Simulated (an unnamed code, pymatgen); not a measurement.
## Indexing a powder pattern

Radiation: Cu Kα (mean) X-rays, λ = 1.54184 Å. One phase. It contains Bi and P.

Simulated with pymatgen: kinematic powder X-ray diffraction, neutral independent atoms without anomalous dispersion, Lorentz-polarisation factor of an unpolarised beam without monochromator; isotropic B of 0.74 Å² (Bi) and 1.57 Å² (P). Listed are lines of intensity 2 or more between 0° and 70°.

```tsv
2θ (°)	d (Å)	I
26.389	3.3775	100.0
30.563	2.9250	95.0
43.769	2.0683	68.4
51.835	1.7638	48.0
54.324	1.6887	23.2
63.624	1.4625	10.4
```

Find the lattice, the cell and the symmetry.

Take 1/d² = (2 sin θ/λ)² for each line. The values are whole multiples N of one number, 0.029221 Å⁻², so the metric is cubic with N = h² + k² + l².

```
2θ (°)  1/d² (Å⁻²)   N  hkl  a = d√N (Å)
26.389     0.08767   3  111       5.8499
30.563     0.11688   4  200       5.8500
43.769     0.23377   8  220       5.8499
51.835     0.32144  11  311       5.8499
54.324     0.35065  12  222       5.8499
63.624     0.46754  16  400       5.8499
```

Cell: a = 5.8499 Å; volume 200.2 Å³.

All indices obey h, k, l all odd or all even, so the lattice is face-centred (F). The space group sets no further condition on zones or rows. Absences alone leave F23, Fm-3, F432, F-43m and Fm-3m; intensities must choose among them.

The lines alone don't give the cell's content. In the model, 4 formula units of BiP fill the cell, 25.0 Å³ a site, density 7.96 g/cm³.

The structure behind the pattern is BiP in Fm-3m (no. 225):

```csv
site,atom,x,y,z
4b,Bi,1/2,0,0
4a,P,0,0,0
```

The structure is made up (other elements in a known structure type) and was relaxed with DFT (PBE) in that symmetry; it need not be stable.

What the underlying runs cost (BiP), all on 4 threads of Intel Xeon Platinum 8488C (Sapphire Rapids), shared host:

| program | run | level | atoms | k-mesh | cutoff | wall time |
| --- | --- | --- | --- | --- | --- | --- |
| pymatgen | X-ray powder pattern | – | – | – | – | 1.6 s |
| unnamed code | cell relaxation | PBE | 2 | 8×8×8 | 420 eV | 1.3 s |

[Logs are printed without paths, hosts, clocks, repeated set-up lines and the standing remarks that a program may print on its own settings, such as how far it seeks lower states.]

[A formula made up here can match a known compound.]
